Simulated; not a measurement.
# What other settings do to the phonons of LaLuS2F2 (built on the sites of a database entry of LaSF)

Which inputs matter for the phonons of LaLuS2F2 (built on the sites of a database entry of LaSF), and which break the run?

Main program and level: unnamed code; DFT PBEsol, scalar-relativistic, plane waves, PseudoDojo norm-conserving pseudopotentials.

The structure was built from a prototype and need not be the compound's stable phase.

## (1) Set-up

Symmetry: P4mm, No. 99, tetragonal system. Conventional cell: a = 3.831 Å, b = 3.831 Å, c = 6.852 Å, α = 90.00°, β = 90.00°, γ = 90.00°. Nearest to Lu lie 4 F at 2.46 Å and 5 S at 2.72 to 2.81 Å. Nearest to La lie 4 F at 2.51 Å and 5 S at 2.88 to 2.94 Å. Nearest to S lie 1 Lu at 2.72 Å and 4 La at 2.88 Å. Nearest to S lie 4 Lu at 2.81 Å and 1 La at 2.94 Å. Nearest to F lie 2 Lu at 2.46 Å and 2 La at 2.51 Å. Farther neighbours and most contacts between anions are not listed.

## (2) Modes at Γ

The cell comes from relaxations at this level that are not shown. The zone centre is the only wavevector solved here; it holds the modes that light can see, as far as symmetry allows. The response to a homogeneous field gives the Born charges and the dielectric tensor.

The input, input.yaml:

```yaml
crystal:
  lattice:
    - [3.8308766259, 0.0, 0.0]
    - [0.0, 3.8308766259, 0.0]
    - [0.0, 0.0, 6.8520295167]
  atoms:
    - { symbol: Lu, position: [0.5, 0.0, 0.2338676095] }
    - { symbol: La, position: [0.0, 0.5, 0.7734951932] }
    - { symbol: S, position: [0.5, 0.0, 0.6303512932] }
    - { symbol: S, position: [0.0, 0.5, 0.3438326301] }
    - { symbol: F, position: [0.0, 0.0, 0.009226637] }
    - { symbol: F, position: [0.5, 0.5, 0.009226637] }
kpoints:
  mp_grid: { grid: [8, 8, 4] }
hamiltonian:
  xc: pbesol
  pseudopotentials: { kind: nc, accuracy: standard }
scf:
  occupations: { method: fixed }
output:
  eigenvalues: true
phonons:
  method: dfpt
  dielectric: true
  rigid_motions: translations
```

Launch:

```console
dft run input.yaml --threads 8 --pin off --max-ram 14336MiB --backend cpu --events-out ev --progress --plain --runs-dir out
```

Numbers of over 12 decimals in the logs are rounded to 6 here.

Output:

```text
Engine: dft, x86_64-unknown-linux-gnu
Pseudopotentials: kind: nc
Pseudopotential: Lu, nc, valence charge 25, recommended cutoff 1360.569312 eV (normal), Lu.nc.paw (PseudoDojo's, or run here from an input of PseudoDojo's; its table is named by hamiltonian.pseudopotentials.accuracy)
Pseudopotential: La, nc, valence charge 11, recommended cutoff 1496.626244 eV (normal), La.nc.paw (PseudoDojo's, or run here from an input of PseudoDojo's; its table is named by hamiltonian.pseudopotentials.accuracy)
Pseudopotential: S, nc, valence charge 6, recommended cutoff 707.496042 eV (normal), S.nc.paw (PseudoDojo's, or run here from an input of PseudoDojo's; its table is named by hamiltonian.pseudopotentials.accuracy)
Pseudopotential: F, nc, valence charge 7, recommended cutoff 1142.878222 eV (normal), F.nc.paw (PseudoDojo's, or run here from an input of PseudoDojo's; its table is named by hamiltonian.pseudopotentials.accuracy)
Functional definition: PBEsol
  exchange = pbesol_x
  correlation = pbesol_c
Crystal: 6 atoms, lattice volume = 100.558 Å³
Basis set: ecut = 1496.626244 eV, 13195 PW (Γ), exchange–correlation on 100×100×180 points (8 copies of the dense FFT grid, shifted against one another)
Bands: 38, of which v1, the nominal top of the filled ones, is band 31 counted from 1 (30 counted from 0)
Symmetry: 8 space group operations
k-points: 132 of 256 (irreducible under 1 space group operation, time reversal used)
Non-local potential: Lu, projectors of the file, l = 0: 2, l = 1: 2, l = 2: 2, l = 3: 2
Non-local potential: La, projectors of the file, l = 0: 2, l = 1: 2, l = 2: 2, l = 3: 2
Non-local potential: S, projectors of the file, l = 0: 2, l = 1: 2, l = 2: 2
Non-local potential: F, projectors of the file, l = 0: 2, l = 1: 2, l = 2: 1
Initial density: superposition of atomic densities (chi_scale 0.1, normalization cell, long waves kept (reshape's long-wave potential 0.77 eV rms))
Initial wavefunctions: pseudopotential atomic-orbital guess
Functional: x = pbesol(κ = 0.804, μ = 0.123457), c = pbesol(β = 0.046)
SCF iter   1: F=—  HF=-9655.913066 eV  |F-HF|=—  |Δ(HF+E_count)|=         —  Δρ=6.61e-1  dr2=7.94e2  ethr=3.10e-3  ⟨swp⟩=20.8  Hψ=60298  notcnv=4  defer=723
preconditioner: auto → Resta (q_TF=auto, 2.517 Å⁻¹)  ε∞=8.1  [insulator: Δε(μ)=0.002 eV  Ē_g=10.013 eV  n_scr=36 (ndim 8)  ℏωp=26.7 eV  f_vac=0.000  ε∞_Penn≈8.1]
SCF iter   2: F=—  HF=-9651.290968 eV  |F-HF|=—  |Δ(HF+E_count)|=    4.62e0  Δρ=3.84e-1  dr2=1.00e2  ethr=3.10e-3  ⟨swp⟩=9.1  Hψ=35731  notcnv=0  defer=600
SCF iter   3: F=—  HF=-9623.024326 eV  |F-HF|=—  |Δ(HF+E_count)|=    2.83e1  Δρ=1.79e-1  dr2=2.94e1  ethr=3.10e-3  ⟨swp⟩=4.7  Hψ=16255  notcnv=0  defer=563
SCF iter   4: F=—  HF=-9612.524147 eV  |F-HF|=—  |Δ(HF+E_count)|=    1.05e1  Δρ=5.82e-2  dr2=3.30e0  ethr=3.10e-3  ⟨swp⟩=6.9  Hψ=19889  notcnv=0  defer=599
SCF iter   5: F=—  HF=-9611.950760 eV  |F-HF|=—  |Δ(HF+E_count)|=   5.73e-1  Δρ=5.20e-2  dr2=2.00e0  ethr=3.10e-3  ⟨swp⟩=7.1  Hψ=13965  notcnv=0  defer=757
SCF iter   6: F=—  HF=-9611.444001 eV  |F-HF|=—  |Δ(HF+E_count)|=   5.07e-1  Δρ=1.09e-2  dr2=1.06e-1  ethr=3.10e-3  ⟨swp⟩=8.1  Hψ=16690  notcnv=0  defer=639
SCF iter   7: F=—  HF=-9611.433403 eV  |F-HF|=—  |Δ(HF+E_count)|=   1.06e-2  Δρ=3.86e-3  dr2=1.04e-2  ethr=1.71e-4  ⟨swp⟩=6.0  Hψ=13029  notcnv=0  defer=821
SCF iter   8: F=—  HF=-9611.433431 eV  |F-HF|=—  |Δ(HF+E_count)|=   2.78e-5  Δρ=1.22e-3  dr2=2.32e-3  ethr=1.68e-5  ⟨swp⟩=5.8  Hψ=12430  notcnv=0  defer=857
SCF iter   9: F=—  HF=-9611.433061 eV  |F-HF|=—  |Δ(HF+E_count)|=   3.70e-4  Δρ=4.02e-4  dr2=2.04e-4  ethr=3.74e-6  ⟨swp⟩=6.1  Hψ=12292  notcnv=0  defer=847
SCF iter  10: F=—  HF=-9611.433011 eV  |F-HF|=—  |Δ(HF+E_count)|=   4.91e-5  Δρ=1.12e-4  dr2=1.54e-5  ethr=3.29e-7  ⟨swp⟩=5.2  Hψ=11868  notcnv=0  defer=770
SCF iter  11: F=—  HF=-9611.433020 eV  |F-HF|=—  |Δ(HF+E_count)|=   8.22e-6  Δρ=7.66e-5  dr2=6.30e-6  ethr=2.48e-8  ⟨swp⟩=4.2  Hψ=10275  notcnv=0  defer=727
SCF iter  12: F=—  HF=-9611.433009 eV  |F-HF|=—  |Δ(HF+E_count)|=   1.04e-5  Δρ=1.47e-5  dr2=2.46e-7  ethr=1.02e-8  ⟨swp⟩=3.5  Hψ=9299  notcnv=0  defer=698
SCF iter  13: F=—  HF=-9611.432458 eV  |F-HF|=—  |Δ(HF+E_count)|=   5.51e-4  Δρ=6.07e-6  dr2=2.27e-8  ethr=3.96e-10  ⟨swp⟩=4.6  Hψ=12777  notcnv=0  defer=680
SCF iter  14: F=—  HF=-9611.432458 eV  |F-HF|=—  |Δ(HF+E_count)|=  6.68e-10  Δρ=1.49e-6  dr2=2.46e-9  ethr=3.66e-11  ⟨swp⟩=3.8  Hψ=10702  notcnv=0  defer=669
SCF iter  15: F=—  HF=-9611.432458 eV  |F-HF|=—  |Δ(HF+E_count)|=  2.18e-11  Δρ=4.47e-7  dr2=1.28e-10  ethr=3.96e-12  ⟨swp⟩=3.2  Hψ=9543  notcnv=0  defer=662
SCF iter  16: F=-9611.432458 eV  HF=-9611.432458 eV  |F-HF|=3.09e-11  |Δ(HF+E_count)|=  4.91e-11  Δρ=2.19e-7  dr2=3.76e-11  ethr=1.00e-12  ⟨swp⟩=36.2  Hψ=77229  notcnv=0
SCF 1 converged in 16 iterations: F = -9611.432458 eV  dr2 = 3.76e-11
DFPT response loops at Γ: preconditioner auto → Resta (q_TF=auto, 2.517 Å⁻¹)  ε∞=7.3 (no band partly filled); β = 1.00, the filter's whole step (`scf.mixing.beta` (0.50) is not read by the response loops at its default; to damp them type it under 1.00, their step now; it binds the ground state too); Broyden in place of MSR1
── the response to a field inside a basis, on 8×8×4 k-points: an SCF that follows is theirs, and a resumed run solves both again ──
Bands: 32, of which v1, the nominal top of the filled ones, is band 31 counted from 1 (30 counted from 0)
k-points: 20 of 256 (time reversal used)
Initial density: handed on by an earlier stage of this run
Initial wavefunctions: pseudopotential atomic-orbital guess (no wavefunctions were taken with the density)
Eigensolver: Dense (20 Hₖ)
SCF iter   1: F=—  HF=-9611.237656 eV  |F-HF|=—  |Δ(HF+E_count)|=         —  Δρ=8.34e-4  dr2=1.13e-4  ethr=1.00e-1
preconditioner: auto → Resta (q_TF=auto, 2.517 Å⁻¹)  ε∞=6.4  [insulator: Δε(μ)=1.481 eV  Ē_g=12.128 eV  n_scr=36 (ndim 8)  ℏωp=28.2 eV  f_vac=0.000  ε∞_Penn≈6.4]
SCF iter   2: F=—  HF=-9611.237669 eV  |F-HF|=—  |Δ(HF+E_count)|=   1.33e-5  Δρ=3.57e-4  dr2=2.05e-5  ethr=1.82e-7
SCF iter   3: F=—  HF=-9611.237683 eV  |F-HF|=—  |Δ(HF+E_count)|=   1.36e-5  Δρ=8.19e-5  dr2=1.64e-6  ethr=3.31e-8
SCF iter   4: F=—  HF=-9611.237684 eV  |F-HF|=—  |Δ(HF+E_count)|=   1.07e-6  Δρ=2.35e-5  dr2=3.66e-7  ethr=2.65e-9
SCF iter   5: F=-9611.237684 eV  HF=-9611.237684 eV  |F-HF|=1.32e-8  |Δ(HF+E_count)|=   5.18e-8  Δρ=9.86e-6  dr2=4.54e-8  ethr=5.90e-10
SCF 1 converged in 5 iterations: F = -9611.237684 eV  dr2 = 4.54e-8
DFPT response loops at Γ: preconditioner auto → Resta (q_TF=auto, 2.517 Å⁻¹)  ε∞=6.4 (no band partly filled); β = 1.00, the filter's whole step (`scf.mixing.beta` (0.50) is not read by the response loops at its default; to damp them type it under 1.00, their step now; it binds the ground state too); Broyden in place of MSR1
SCF converged after 16 iterations
Free energy (F): -9611.432458 eV
Harris-Foulkes:  -9611.432458 eV  (|F-HF|=3.09e-11)
Internal energy: -9611.432458 eV  (E = F + TS)
E sigma→0 (E₀):  -9611.432458 eV
Fermi energy:    11.306896 eV
--- Per-component energies (eV) ---
  E_band       = -7.744516
  E_kinetic    = 5515.935549
  E_local      = -9665.031373  (includes V_loc(G=0)·N_el)
  E_nonlocal   = -1429.314699
  E_hartree    = 3526.197474
  E_xc         = -1701.640071
  E_vxc        = -1481.728809  (∫ρ·V_xc dr)
  E_ewald      = -5857.579338
  E_smearing   = -0.000000  (= −TS)
  E_closure    = -0.000000  (closes the sum)
  Σ components = -9611.432458   (vs F -9611.432458, Δ=0.00e0)
--- Band table (eV; the first three rows and the last of 132) ---
  k-point 0: bands = [... 27 lower, 9.6470, 11.0929, 11.3069, 11.3069, 12.4230, 14.1558, 14.5876, 14.7683, ... 3 higher]
  k-point 1: bands = [... 27 lower, 9.7010, 10.6872, 11.2611, 11.2611, 12.6056, 13.9155, 14.7230, 14.7509, ... 3 higher]
  k-point 2: bands = [... 27 lower, 9.7586, 10.2720, 11.2111, 11.2111, 12.8976, 13.5633, 14.7357, 14.7898, ... 3 higher]
  k-point 131: bands = [... 27 lower, 9.3025, 10.3263, 10.4641, 10.4641, 14.6574, 14.6574, 14.7983, 14.8419, ... 3 higher]
--- Phonons (Γ-DFPT): 11 representative perturbations + reference, on 132 of 256 k-points (Σ response iterations 44) ---
  k mesh reduced under 1 symmetry operation, with k and −k counted as one. Each operation leaves every solved perturbation unchanged. A smaller set is not considered because the run solves the response to a homogeneous field
  ASR residual: 3.728e-4 → 0.000e0 eV/Å²; symmetrization residual: 2.339e-5 eV/Å²
  ASR residual per site (eV/Å²): 3.73e-4 2.92e-5 1.15e-5 1.59e-5 9.21e-5 9.21e-5
  Γ frequencies (cm⁻¹): 0.00 0.00 0.00 69.23 69.23 150.33 164.09 164.09 187.77 187.77 204.86 246.96 247.76 247.76 271.56 317.81 317.81 348.60
  ε∞ (high-frequency dielectric tensor):
        6.544121     0.000000     0.000000
        0.000000     6.544121     0.000000
        0.000000     0.000000     5.035944
  ε⁰ (static dielectric tensor: ions relaxed, cell fixed):
       23.089493     0.000000    -0.000000
        0.000000    23.089493     0.000000
       -0.000000     0.000000    16.207044
  ε⁰ − ε∞ (ionic part):
       16.545372     0.000000    -0.000000
        0.000000    16.545372     0.000000
       -0.000000     0.000000    11.171100
  softest optical mode at Γ: 69.23 cm⁻¹; the repairs (sum rule, projections) moved no ω² at Γ by more than (2.71 cm⁻¹)²
  Born effective charges Z* (e; rows j = field, columns β = displacement):
    site 0:
         4.09414    0.00000    0.00000
         0.00000    4.09414    0.00000
         0.00000    0.00000    3.81333
    site 1:
         4.15984    0.00000   -0.00000
         0.00000    4.15984    0.00000
        -0.00000    0.00000    4.03513
    site 2:
        -2.71234    0.00000    0.00000
         0.00000   -2.71234    0.00000
         0.00000    0.00000   -1.54157
    site 3:
        -2.75274    0.00000   -0.00000
         0.00000   -2.75274    0.00000
        -0.00000    0.00000   -1.44810
    site 4:
        -1.24403    0.00000   -0.00000
         0.00000   -1.54486    0.00000
         0.00000    0.00000   -2.42939
    site 5:
        -1.54486    0.00000   -0.00000
         0.00000   -1.24403    0.00000
        -0.00000    0.00000   -2.42939
  Z* charge neutrality: 1.531e-2 e pre-enforcement
  solved inside a basis spanned on kpoints, on 8×8×4 k-points, its susceptibility summed on 12×12×6: ε∞ is read to err by 3.3e-2, Z* by 4.3e-2 e (field_mesh: kpoints solves on kpoints); Z* is corrected for what the basis lacks
  optical modes at Γ without the LO–TO term, one row a degenerate level:
      ω (cm⁻¹)  modes    IR ((D/Å)²/amu)
         69.23      2             2.3248
        150.33      1             3.0642
        164.09      2             8.7641
        187.77      2            22.4856
        204.86      1            14.9711
        246.96      1             0.0000
        247.76      2             5.6483
        271.56      1             0.0579
        317.81      2             1.9947
        348.60      1             4.0817
  optical modes at Γ + LO–TO along q̂ = [1.0000, 0.0000, 0.0000]:
      ω (cm⁻¹)  modes    IR ((D/Å)²/amu)
         69.23      1             1.1624
         77.45      1             0.1156
        150.33      1             3.0642
        164.09      1             4.3820
        170.19      1             0.0709
        187.77      1            11.2428
        204.86      1            14.9711
        234.03      1             0.9463
        246.96      1             0.0000
        247.76      1             2.8242
        271.56      1             0.0579
        298.78      1             5.9442
        317.81      1             0.9973
        342.29      1            13.5317
        348.60      1             4.0817
  optical modes at Γ + LO–TO along q̂ = [0.0000, 1.0000, 0.0000]:
      ω (cm⁻¹)  modes    IR ((D/Å)²/amu)
         69.23      1             1.1624
         77.45      1             0.1156
        150.33      1             3.0642
        164.09      1             4.3820
        170.19      1             0.0709
        187.77      1            11.2428
        204.86      1            14.9711
        234.03      1             0.9463
        246.96      1             0.0000
        247.76      1             2.8242
        271.56      1             0.0579
        298.78      1             5.9442
        317.81      1             0.9973
        342.29      1            13.5317
        348.60      1             4.0817
  optical modes at Γ + LO–TO along q̂ = [0.0000, 0.0000, 1.0000]:
      ω (cm⁻¹)  modes    IR ((D/Å)²/amu)
         69.23      2             2.3248
        158.77      1             0.1119
        164.09      2             8.7641
        187.77      2            22.4856
        246.96      1             0.0000
        247.76      2             5.6483
        271.06      1             0.0703
        299.10      1             4.8902
        317.81      2             1.9947
        406.31      1            17.1025
```

Wall time 14 min (8 threads of AMD EPYC 7R43, shared host); peak memory 11 GiB; 1.8 h of CPU time.

Numbers from this step:

```yaml
gap_on_the_k_mesh: 1.116 eV
volume_per_atom: 16.76 Å³
sum_rule_residual_before_enforcement: 3.73e-4 eV/Å²
miss_of_the_charge_sum_rule: 0.01531 e
estimated_error_of_the_dielectric_tensor: 0.03339
estimated_error_of_the_born_charges: 0.04278 e
point_group: 4mm
highest_optical_mode_at_the_zone_centre_no_lo_to_term: 348.6 cm⁻¹
lowest_optical_zone_centre_mode: 69.23 cm⁻¹
mean_high_frequency_dielectric_constant: 6.041
largest_born_charge_third_of_the_trace: 4.118 e
mean_static_dielectric_constant: 20.80
top_of_the_zone_centre_spectrum_with_the_field: 406.3 cm⁻¹
```

Without the LO-TO term. Patterns of degenerate modes are one choice out of their space. The modes at Γ (shares of kinetic energy by element, %):

| mode | frequency (cm⁻¹) | symmetry | Lu % | La % | S % | F % |
| --- | --- | --- | --- | --- | --- | --- |
| 1 | 0.0 | acoustic | 42 | 33 | 15 | 9 |
| 2 | 0.0 | acoustic | 42 | 33 | 15 | 9 |
| 3 | 0.0 | acoustic | 42 | 33 | 15 | 9 |
| 4 | 69.2 | E | 54 | 35 | 5 | 6 |
| 5 | 69.2 | E | 54 | 35 | 5 | 6 |
| 6 | 150.3 | A1 | 58 | 26 | 9 | 7 |
| 7 | 164.1 | E | 0 | 13 | 2 | 85 |
| 8 | 164.1 | E | 0 | 13 | 2 | 85 |
| 9 | 187.8 | E | 4 | 8 | 86 | 2 |
| 10 | 187.8 | E | 4 | 8 | 86 | 2 |
| 11 | 204.9 | A1 | 0 | 40 | 41 | 20 |
| 12 | 247.0 | B1 | 0 | 0 | 0 | 100 |
| 13 | 247.8 | E | 0 | 9 | 89 | 2 |
| 14 | 247.8 | E | 0 | 9 | 89 | 2 |
| 15 | 271.6 | A1 | 0 | 0 | 99 | 0 |
| 16 | 317.8 | E | 0 | 1 | 3 | 95 |
| 17 | 317.8 | E | 0 | 1 | 3 | 95 |
| 18 | 348.6 | A1 | 0 | 0 | 36 | 64 |

Displacements in mode 5 (69.2 cm⁻¹), the largest set to 1:
```
Lu1  1.00 -0.47  0.00
La2 -0.91  0.43  0.00
S3  -0.69  0.32  0.00
S4   0.04 -0.02  0.00
F5  -0.88  0.27  0.00
F6  -0.58  0.41  0.00
```

Displacements in mode 18 (348.6 cm⁻¹), the largest set to 1:
```
Lu1  0.00  0.00  0.01
La2  0.00  0.00 -0.03
S3   0.00  0.00 -0.43
S4   0.00  0.00 -0.70
F5   0.00  0.00  1.00
F6   0.00  0.00  1.00
```

Before it was imposed, the acoustic sum rule was missed by 3.7e-4 eV/Å² and the charge sum rule by 0.015 e. Small misses are needed for a sound result but don't prove that mesh and cutoff are converged. The lowest optical mode is real, 69.2 cm⁻¹.

## (3) Test: a path without a q mesh

The change under test: a path without a q mesh. Against the base run the input also has no field response and a cap on SCF iterations.

Edit input.yaml of step 2 so:

```diff
@@ -19,2 +19,3 @@
   occupations: { method: fixed }
+  max_iter: 60
 output:
@@ -23,3 +24,2 @@
   method: dfpt
-  dielectric: true
-  rigid_motions: translations
+  qpath: { path: [[0, 0, 0], [0.5, 0, 0]], npoints: 10 }
```

Output:

```text
Error: invalid value for `phonons.qpath`: set with method: dfpt but no qmesh — the dispersion is interpolated from the force constants that qmesh's solves give; without qmesh the run has at most the zone centre's force constants, and it interpolates nothing from them; set qmesh ([4, 4, 4], say), the mesh of wave vectors that is solved, alongside qpath
```

The job ended after 0.04 s (8 threads; peak memory 0.042 GiB).

The input was rejected at the start.

The program's message: “Error: invalid value for `phonons.qpath`: set with method: dfpt but no qmesh — the dispersion is interpolated from the force constants that qmesh's solves give; without qmesh the run has at most the z …”

The fault put into the input: a path without a q mesh.

## (4) Results

| Property | Result |
| --- | --- |
| highest optical mode at the zone centre (no LO-TO term), base | 349 cm⁻¹ |
| lowest optical zone-centre mode, base | 69.2 cm⁻¹ |

In words: With a path without a q mesh the run was refused at the start: a path without a q mesh. Spin-orbit coupling is left out, which can matter for the heavy elements here. The starting cell was built on a prototype and not taken from a measurement, so the phase need not exist. These are harmonic frequencies at zero temperature: anharmonic shifts, linewidths and thermal expansion are left out.

[Logs are printed without paths, hosts, clocks, repeated set-up lines and the standing remarks that a program may print on its own settings, such as how far it seeks lower states.]

[Hosts, paths, dates, database ids (printed as entryN), source tags and the programs' standing remarks are cut or masked in the printed files.]
